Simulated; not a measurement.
## W(100) film, 6 layers, flat: channels in plane against thickness

How does quantum confinement change the conductance of W(100) film, 6 layers, flat and thicker films?

Program: an electronic-structure code. Level of theory: plane-wave DFT, PBE, PAW files; ballistic transport by layer matching (Landauer), zero bias; PAW set soft_1. Results are calculated unless marked as measured.

**1. Starting point**

The cell holds 6 atoms: 6 W. Cell: a = 18.912 Å, b = 3.165 Å, c = 3.165 Å, α = 90.0°, β = 90.0°, γ = 90.0°. It derives from W. Vacuum lies along a. The structure's axis is c.

**2. With 6 layers**

Vacuum lies along the first vector, which takes one k-point, and the current runs in the film's plane. One period is a perfect wire, so its channels are the result. Energies from -0.27 to 0.27 eV in steps of 0.036 eV cover the slope of the Fermi function at 300 K, so the program can form a conductance.

input.yaml

```yaml
crystal:
  lattice:
    - [18.912, 0.0, 0.0]
    - [0.0, 3.1648, 0.0]
    - [0.0, 0.0, 3.1648]
  atoms:
    - { symbol: W, position: [0.2379441624, 0.0, 0.0] }
    - { symbol: W, position: [0.3216159052, 0.5, 0.5] }
    - { symbol: W, position: [0.4052876481, 0.0, 0.0] }
    - { symbol: W, position: [0.4889593909, 0.5, 0.5] }
    - { symbol: W, position: [0.5726311337, 0.0, 0.0] }
    - { symbol: W, position: [0.6563028765, 0.5, 0.5] }
kpoints:
  mp_grid: { grid: [1, 13, 13] }
hamiltonian:
  xc: pbe
  pseudopotentials: { kind: paw, paw: { folder: soft_1 } }
scf:
  occupations: { method: fermi_dirac, width: 0.1 }
output:
  transmission:
    leads: [[0, 0]]
    kmesh: [1, 30]
    e_range: [-0.27, 0.27]
    de: 0.036
```

Command:

```
> dft run input.yaml --threads 4 --pin off --max-ram 15360MiB --backend cpu --events-out ev --progress --plain --runs-dir out
```

Numbers of over 12 decimals in the logs are rounded to 6 here.

What it wrote:

```text
Engine: dft, x86_64-unknown-linux-gnu
Pseudopotentials: kind: paw
Pseudopotential: W, paw, valence charge 14, recommended cutoff 420 eV (normal), soft_1/W.paw
Functional definition: PBE
  parameter kappa = 0.804
  parameter beta = 0.066725
  exchange = pbe_x(kappa = kappa, mu = beta*pi^2/3)
  correlation = pbe_c(beta = beta)
Crystal: 6 atoms, lattice volume = 189.422 Å³
Basis set: ecut = 420 eV, 3735 PW (Γ)
Bands: 51, of which v1, the nominal top of the filled ones, is band 42 counted from 1 (41 counted from 0)
Symmetry: 16 space group operations
Space group: P4/nmm (ITA 129), of the structure as read, at distance tolerance 5.7e-5 Å
k-points: 28 of 169
Non-local potential: W, projectors of the file, l = 0: 3, l = 1: 2, l = 2: 2, l = 3: 1
PAW form: soft (Blöchl's): semilocal exchange-correlation on the pseudo side does not see the compensation charge
PAW one-centre angular grid: W, 590 points (default); XC on 64 Gauss nodes
Initial density: superposition of atomic densities (neutral atoms: chi_scale 0, normalization atom)
Initial wavefunctions: pseudopotential atomic-orbital guess
Functional: x = pbe(κ = 0.804, μ = 0.219515), c = pbe(β = 0.066725)
SCF iter   1: F=—  HF=-62314.439064 eV  |F-HF|=—  |Δ(HF+E_count)|=         —  Δρ=5.71e-2  dr2=5.32e1  ethr=3.10e-3  ⟨swp⟩=8.9  Hψ=6624  notcnv=0
preconditioner: auto → LDOS  [metal: Δε(μ)=0.013 eV  Ē_g=5.040 eV  σ=0.100 eV  W_gap=0.03  n_scr=42 (ndim 8)  ℏωp=16.2 eV  f_vac=0.390  D(μ)=4.41/eV (n_scr^D=24)  β→1.0]
SCF iter   2: F=—  HF=-62312.998082 eV  |F-HF|=—  |Δ(HF+E_count)|=    1.44e0  Δρ=4.52e-2  dr2=4.53e1  ethr=3.10e-3  ⟨swp⟩=5.2  Hψ=4126  notcnv=0
SCF iter   3: F=—  HF=-62310.390808 eV  |F-HF|=—  |Δ(HF+E_count)|=    2.61e0  Δρ=8.14e-3  dr2=8.33e-1  ethr=3.10e-3  ⟨swp⟩=4.4  Hψ=3392  notcnv=0  defer=1
SCF iter   4: F=—  HF=-62310.317674 eV  |F-HF|=—  |Δ(HF+E_count)|=   7.31e-2  Δρ=1.95e-3  dr2=1.04e-2  ethr=9.92e-4  ⟨swp⟩=2.2  Hψ=2215  notcnv=0  defer=1
SCF iter   5: F=—  HF=-62310.318183 eV  |F-HF|=—  |Δ(HF+E_count)|=   5.09e-4  Δρ=6.64e-4  dr2=1.96e-3  ethr=1.24e-5  ⟨swp⟩=3.5  Hψ=2961  notcnv=0  defer=1
SCF iter   6: F=—  HF=-62310.318238 eV  |F-HF|=—  |Δ(HF+E_count)|=   5.50e-5  Δρ=2.28e-4  dr2=1.85e-4  ethr=2.33e-6  ⟨swp⟩=2.0  Hψ=2015  notcnv=0  defer=1
SCF iter   7: F=—  HF=-62310.318268 eV  |F-HF|=—  |Δ(HF+E_count)|=   3.06e-5  Δρ=6.85e-5  dr2=1.74e-5  ethr=2.20e-7  ⟨swp⟩=2.5  Hψ=2230  notcnv=0  defer=1
SCF iter   8: F=—  HF=-62310.318212 eV  |F-HF|=—  |Δ(HF+E_count)|=   5.63e-5  Δρ=3.36e-5  dr2=5.69e-6  ethr=2.07e-8  ⟨swp⟩=3.2  Hψ=2752  notcnv=0  defer=1
SCF iter   9: F=—  HF=-62310.318212 eV  |F-HF|=—  |Δ(HF+E_count)|=   1.60e-7  Δρ=7.92e-6  dr2=1.00e-7  ethr=6.78e-9  ⟨swp⟩=2.0  Hψ=1926  notcnv=0  defer=1
SCF iter  10: F=-62310.318212 eV  HF=-62310.318212 eV  |F-HF|=2.82e-9  |Δ(HF+E_count)|=   1.27e-7  Δρ=2.33e-6  dr2=1.41e-8  ethr=1.19e-10  ⟨swp⟩=7.4  Hψ=4578  notcnv=0
SCF 1 converged in 10 iterations: F = -62310.318212 eV  dr2 = 1.41e-8
  greatest PAW one-centre occupation: 0.999 electrons in one spin orbital (limit 2), on the W atom at site 4 (counted from 0), in its partial waves of l = 0
transmission: 8 of 64 steps passed
transmission: 16 of 64 steps passed
[...]
transmission: 64 of 64 steps passed
SCF converged after 10 iterations
Free energy (F): -62310.318212 eV
Harris-Foulkes:  -62310.318212 eV  (|F-HF|=2.82e-9)
Internal energy: -62310.122680 eV  (E = F + TS)
E sigma→0 (E₀):  -62310.220446 eV
Entropy (-TS):   -0.195533 eV (-32.589 meV/atom)
Fermi energy:    9.224440 eV
--- Per-component energies (eV) ---
  E_band       = -1586.649056
  E_kinetic    = 2518.993314
  E_local      = -53586.596459  (includes V_loc(G=0)·N_el)
  E_nonlocal   = -150.135723
  E_hartree    = 25991.302830
  E_xc         = -1598.205243
  E_vxc        = -1377.388808  (∫ρ·V_xc dr)
  E_paw        = -51466.545614  (= ΣΔE_a)
  E_vpaw       = -974.141758  (= ΣTr[D̂ρ^β])
  E_aug_tail   = 0.000890  (compensation charges beyond the density's cutoff)
  E_ewald      = 15981.063325
  E_smearing   = -0.195533  (= −TS)
  E_closure    = -0.000000  (closes the sum)
  Σ components = -62310.318212   (vs F -62310.318212, Δ=0.00e0)
--- Band table (eV; the first three rows and the last of 28) ---
  k-point 0: bands = [... 38 lower, 8.4145, 8.9106, 8.9106, 8.9310, 8.9620, 9.2267, 9.5202, 9.9089, ... 5 higher]
  k-point 1: bands = [... 38 lower, 8.6037, 8.6068, 8.6994, 8.8568, 9.2038, 9.5480, 9.5866, 9.7575, ... 5 higher]
  k-point 2: bands = [... 38 lower, 8.4232, 8.4564, 8.5925, 9.2056, 9.4247, 9.5513, 9.6875, 10.1335, ... 5 higher]
  k-point 27: bands = [... 38 lower, 8.5911, 8.6479, 10.9731, 10.9914, 11.1034, 11.1158, 11.1739, 11.3011, ... 5 higher]
--- Transmission ---
  basis      : 537 plane waves across, 4 finite elements along
  points     : 16, standing for a mesh of 1 x 30
  filling    : by the input's occupations and mesh, since the crystals that have channels conduct as metals do. If one of these is a semiconductor, that mesh has misplaced its level
  energies   : 16 from -0.270000 to 0.270000 eV about the Fermi level, 0.036000 eV apart; the leads are filled to 0.000000 eV, and channels, transmission and decay are at 0.018000 eV
  crystal 0  : W6, at the sites [0, 0], period 3.1648 Å: whole cells are its period
    offset         : up to 0.0000 Å between an atom of the period and one for which it stands
    filled         : 23.2 meV over the level at which it is neutral
    channels       : 3.333333e0 a spin
    conductance    : 4.6773e14 S/m² at 300 K; may be off by some 0.0 % by where its bands' edges are placed, 17.8 % from the k-mesh, 6.4 % from the distance to neutral
```

Wall time 15 min (4 threads of Intel Xeon Platinum 8375C at 2.90GHz (Ice Lake), shared host); peak memory 2.4 GiB.

This step gave:

```
free energy                                : -62310.3182 eV
energy at zero smearing                    : -62310.2204 eV
Fermi energy                               : 9.224 eV
cell area                                  : 59.85 Å²
estimated errors of the lead's conductance : 0, 17.8, 6.4 % (band edges, k-mesh, distance from neutral)
lead conductance per cell                  : 3.613 G₀
```

Per spin. The open channels, zone mean, lead by energy, zero at the Fermi level:

| energy (eV) | open channels, zone mean, lead |
| --- | --- |
| -0.270 | 4.8 |
| -0.234 | 4.97 |
| -0.198 | 5.03 |
| -0.162 | 4.9 |
| -0.126 | 4.7 |
| -0.090 | 4.43 |
| -0.054 | 4.43 |
| -0.018 | 3.57 |
| 0.018 | 3.33 |
| 0.054 | 3.07 |
| 0.090 | 3.2 |
| 0.126 | 4.13 |
| 0.162 | 4.27 |
| 0.198 | 4.13 |
| 0.234 | 3.93 |
| 0.270 | 4.2 |

The program's largest error estimate for it is 18 %, from the k-mesh.

**3. With 7 layers, thickness 11.077 A**

The film grows to 7 layers.

System of this step: W(100) film, 7 layers, flat. The cell holds 7 atoms: 7 W. Cell: a = 20.494 Å, b = 3.165 Å, c = 3.165 Å, α = 90.0°, β = 90.0°, γ = 90.0°. It derives from W. Vacuum lies along a. The structure's axis is c.

input.yaml, the sections that differ from step 2:

```yaml
crystal:
  lattice:
    - [20.4944, 0.0, 0.0]
    - [0.0, 3.1648, 0.0]
    - [0.0, 0.0, 3.1648]
  atoms:
    - { symbol: W, position: [0.2195721758, 0.0, 0.0] }
    - { symbol: W, position: [0.2967835116, 0.5, 0.5] }
    - { symbol: W, position: [0.3739948474, 0.0, 0.0] }
    - { symbol: W, position: [0.4512061832, 0.5, 0.5] }
    - { symbol: W, position: [0.5284175189, 0.0, 0.0] }
    - { symbol: W, position: [0.6056288547, 0.5, 0.5] }
    - { symbol: W, position: [0.6828401905, 0.0, 0.0] }
# kpoints, hamiltonian, scf, output: as in step 2
```

What it wrote:

```text
[...]
Crystal: 7 atoms, lattice volume = 205.271 Å³
Basis set: ecut = 420 eV, 4069 PW (Γ)
Bands: 59, of which v1, the nominal top of the filled ones, is band 49 counted from 1 (48 counted from 0)
Symmetry: 16 space group operations
[...]
k-points: 28 of 169
[...]
k-point 27: bands = [... 45 lower, 9.8382, 9.8784, 12.0494, 12.0509, 12.0981, 12.1410, 12.1505, 12.2761, ... 6 higher]
--- Transmission ---
  basis      : 579 plane waves across, 4 finite elements along
  points     : 16, standing for a mesh of 1 x 30
[...]
crystal 0  : W7, at the sites [0, 0], period 3.1648 Å: whole cells are its period
[...]
filled         : 10.8 meV over the level at which it is neutral
    channels       : 4.766667e0 a spin
[...]
[key lines of the parts left out:]
SCF converged after 11 iterations
Free energy (F): -72696.255395 eV
Fermi energy:    10.251228 eV
```

Wall time 22 min (4 threads); peak memory 2.9 GiB.

Numbers from this step:

| Item | Value |
| --- | --- |
| free energy | -72696.2554 eV |
| energy at zero smearing | -72696.1470 eV |
| Fermi energy | 10.25 eV |
| cell area | 64.86 Å² |
| estimated errors of the lead's conductance | 0, 4.9, 0.3 % (band edges, k-mesh, distance from neutral) |
| lead conductance per cell | 4.821 G₀ |

Per spin. Open channels, zone mean, lead against energy, zero at the Fermi level:

| energy (eV) | open channels, zone mean, lead |
| --- | --- |
| -0.270 | 3.47 |
| -0.234 | 3.17 |
| -0.198 | 3.3 |
| -0.162 | 3.43 |
| -0.126 | 3.9 |
| -0.090 | 4.23 |
| -0.054 | 4.57 |
| -0.018 | 5.03 |
| 0.018 | 4.77 |
| 0.054 | 4.77 |
| 0.090 | 4.7 |
| 0.126 | 4.57 |
| 0.162 | 4.37 |
| 0.198 | 4.57 |
| 0.234 | 4.83 |
| 0.270 | 4.97 |

The lead conductance per cell is 4.82 G₀, 33 % over the 3.61 G₀ of the last finished run.

**4. With 8 layers, thickness 12.659 A**

The film grows to 8 layers.

System of this step: W(100) film, 8 layers, flat. The cell holds 8 atoms: 8 W. Its edges and angles: a = 22.077 Å, b = 3.165 Å, c = 3.165 Å, α = 90.0°, β = 90.0°, γ = 90.0°. It derives from W. Vacuum lies along a. The structure's axis is c.

input.yaml, the sections that differ from step 3:

```yaml
crystal:
  lattice:
    - [22.0768, 0.0, 0.0]
    - [0.0, 3.1648, 0.0]
    - [0.0, 0.0, 3.1648]
  atoms:
    - { symbol: W, position: [0.203833889, 0.0, 0.0] }
    - { symbol: W, position: [0.2755109436, 0.5, 0.5] }
    - { symbol: W, position: [0.3471879983, 0.0, 0.0] }
    - { symbol: W, position: [0.4188650529, 0.5, 0.5] }
    - { symbol: W, position: [0.4905421076, 0.0, 0.0] }
    - { symbol: W, position: [0.5622191622, 0.5, 0.5] }
    - { symbol: W, position: [0.6338962168, 0.0, 0.0] }
    - { symbol: W, position: [0.7055732715, 0.5, 0.5] }
# kpoints, hamiltonian, scf, output: as in step 3
```

What it wrote:

```text
[...]
Crystal: 8 atoms, lattice volume = 221.120 Å³
Basis set: ecut = 420 eV, 4369 PW (Γ)
Bands: 68, of which v1, the nominal top of the filled ones, is band 56 counted from 1 (55 counted from 0)
Symmetry: 16 space group operations
[...]
k-points: 28 of 169
[...]
k-point 27: bands = [... 52 lower, 10.8926, 10.9167, 12.9392, 12.9461, 12.9708, 13.0015, 13.0335, 13.1076, ... 8 higher]
--- Transmission ---
  basis      : 627 plane waves across, 4 finite elements along
  points     : 16, standing for a mesh of 1 x 30
[...]
crystal 0  : W8, at the sites [0, 0], period 3.1648 Å: whole cells are its period
[...]
filled         : 16.0 meV over the level at which it is neutral
    channels       : 5.133333e0 a spin
[...]
[key lines of the parts left out:]
SCF converged after 10 iterations
Free energy (F): -83082.162598 eV
Fermi energy:    11.113450 eV
```

It took 26 min on 4 threads; peak memory 3.4 GiB; 1.5 h of CPU time.

This step gave:

```yaml
free_energy: -83082.1626 eV
energy_at_zero_smearing: -83082.0445 eV
fermi_energy: 11.11 eV
cell_area: 69.87 Å²
estimated_errors_of_the_lead_s_conductance: 0, 8.5, 2.8 % (band edges, k-mesh, distance from neutral)
lead_conductance_per_cell: 4.749 G₀
```

Per spin. The open channels, zone mean, lead by energy, zero at the Fermi level:

| energy (eV) | open channels, zone mean, lead |
| --- | --- |
| -0.270 | 4.8 |
| -0.234 | 5.33 |
| -0.198 | 5.47 |
| -0.162 | 5.67 |
| -0.126 | 5.07 |
| -0.090 | 4.47 |
| -0.054 | 3.87 |
| -0.018 | 4.13 |
| 0.018 | 5.13 |
| 0.054 | 5.07 |
| 0.090 | 5.4 |
| 0.126 | 5.2 |
| 0.162 | 4.67 |
| 0.198 | 4.53 |
| 0.234 | 4.53 |
| 0.270 | 4.93 |

The lead conductance per cell is 4.75 G₀, 1.5 % under the 4.82 G₀ of the last finished run, within the error estimates, leads' steps apart, of 4.9 and 8.5 %.

**5. All levels side by side**

Times are for 4 threads of Intel Xeon Platinum 8375C at 2.90GHz (Ice Lake), shared host. The runs compared:

| no. | layers | lead conductance per cell (G₀) | time | memory (GiB) |
| --- | --- | --- | --- | --- |
| 1 | 6 | 3.613 | 15 min | 2.4 |
| 2 | 7 | 4.821 | 22 min | 2.9 |
| 3 | 8 | 4.749 | 26 min | 3.4 |

The runs together. Open channels, zone mean against energy, zero at the Fermi level:

| energy (eV) | 6 | 7 | 8 |
| --- | --- | --- | --- |
| -0.270 | 4.8 | 3.47 | 4.8 |
| -0.234 | 4.97 | 3.17 | 5.33 |
| -0.198 | 5.03 | 3.3 | 5.47 |
| -0.162 | 4.9 | 3.43 | 5.67 |
| -0.126 | 4.7 | 3.9 | 5.07 |
| -0.090 | 4.43 | 4.23 | 4.47 |
| -0.054 | 4.43 | 4.57 | 3.87 |
| -0.018 | 3.57 | 5.03 | 4.13 |
| 0.018 | 3.33 | 4.77 | 5.13 |
| 0.054 | 3.07 | 4.77 | 5.07 |
| 0.090 | 3.2 | 4.7 | 5.4 |
| 0.126 | 4.13 | 4.57 | 5.2 |
| 0.162 | 4.27 | 4.37 | 4.67 |
| 0.198 | 4.13 | 4.57 | 4.53 |
| 0.234 | 3.93 | 4.83 | 4.53 |
| 0.270 | 4.2 | 4.97 | 4.93 |

**6. Summary of results**

- conductance per cell, 6 layers: 3.61 G₀
- conductance per cell, 7 layers: 4.82 G₀
- conductance per cell, 8 layers: 4.75 G₀

What this shows: The conductance per cell width goes from 3.61 G0 at 6 to 4.75 G0 at 8 layers. Over the film's own cross-section (layers × spacing × width) the conductance runs from 0.93 to 0.92×10¹⁵ S/m²; that nominal section leaves out the charge that spills into the vacuum, which flatters the thinnest films. The gains from one thickness to the next are 1.2 and -0.073 G0 per added layer; their spread isn't beyond the error estimates. The film repeats perfectly along the current, so nothing scatters; its faces are clean and not relaxed. Spin-orbit coupling is left out, which matters for W. The program's error estimates for the conductances, leads' steps apart, run from 4.9 to 18 %.

[Logs are printed without paths, hosts, clocks, repeated set-up lines and the standing remarks that a program may print on its own settings, such as how far it seeks lower states.]

[Hosts, paths, dates, database ids (printed as entryN), source tags and the programs' standing remarks are cut or masked in the printed files.]
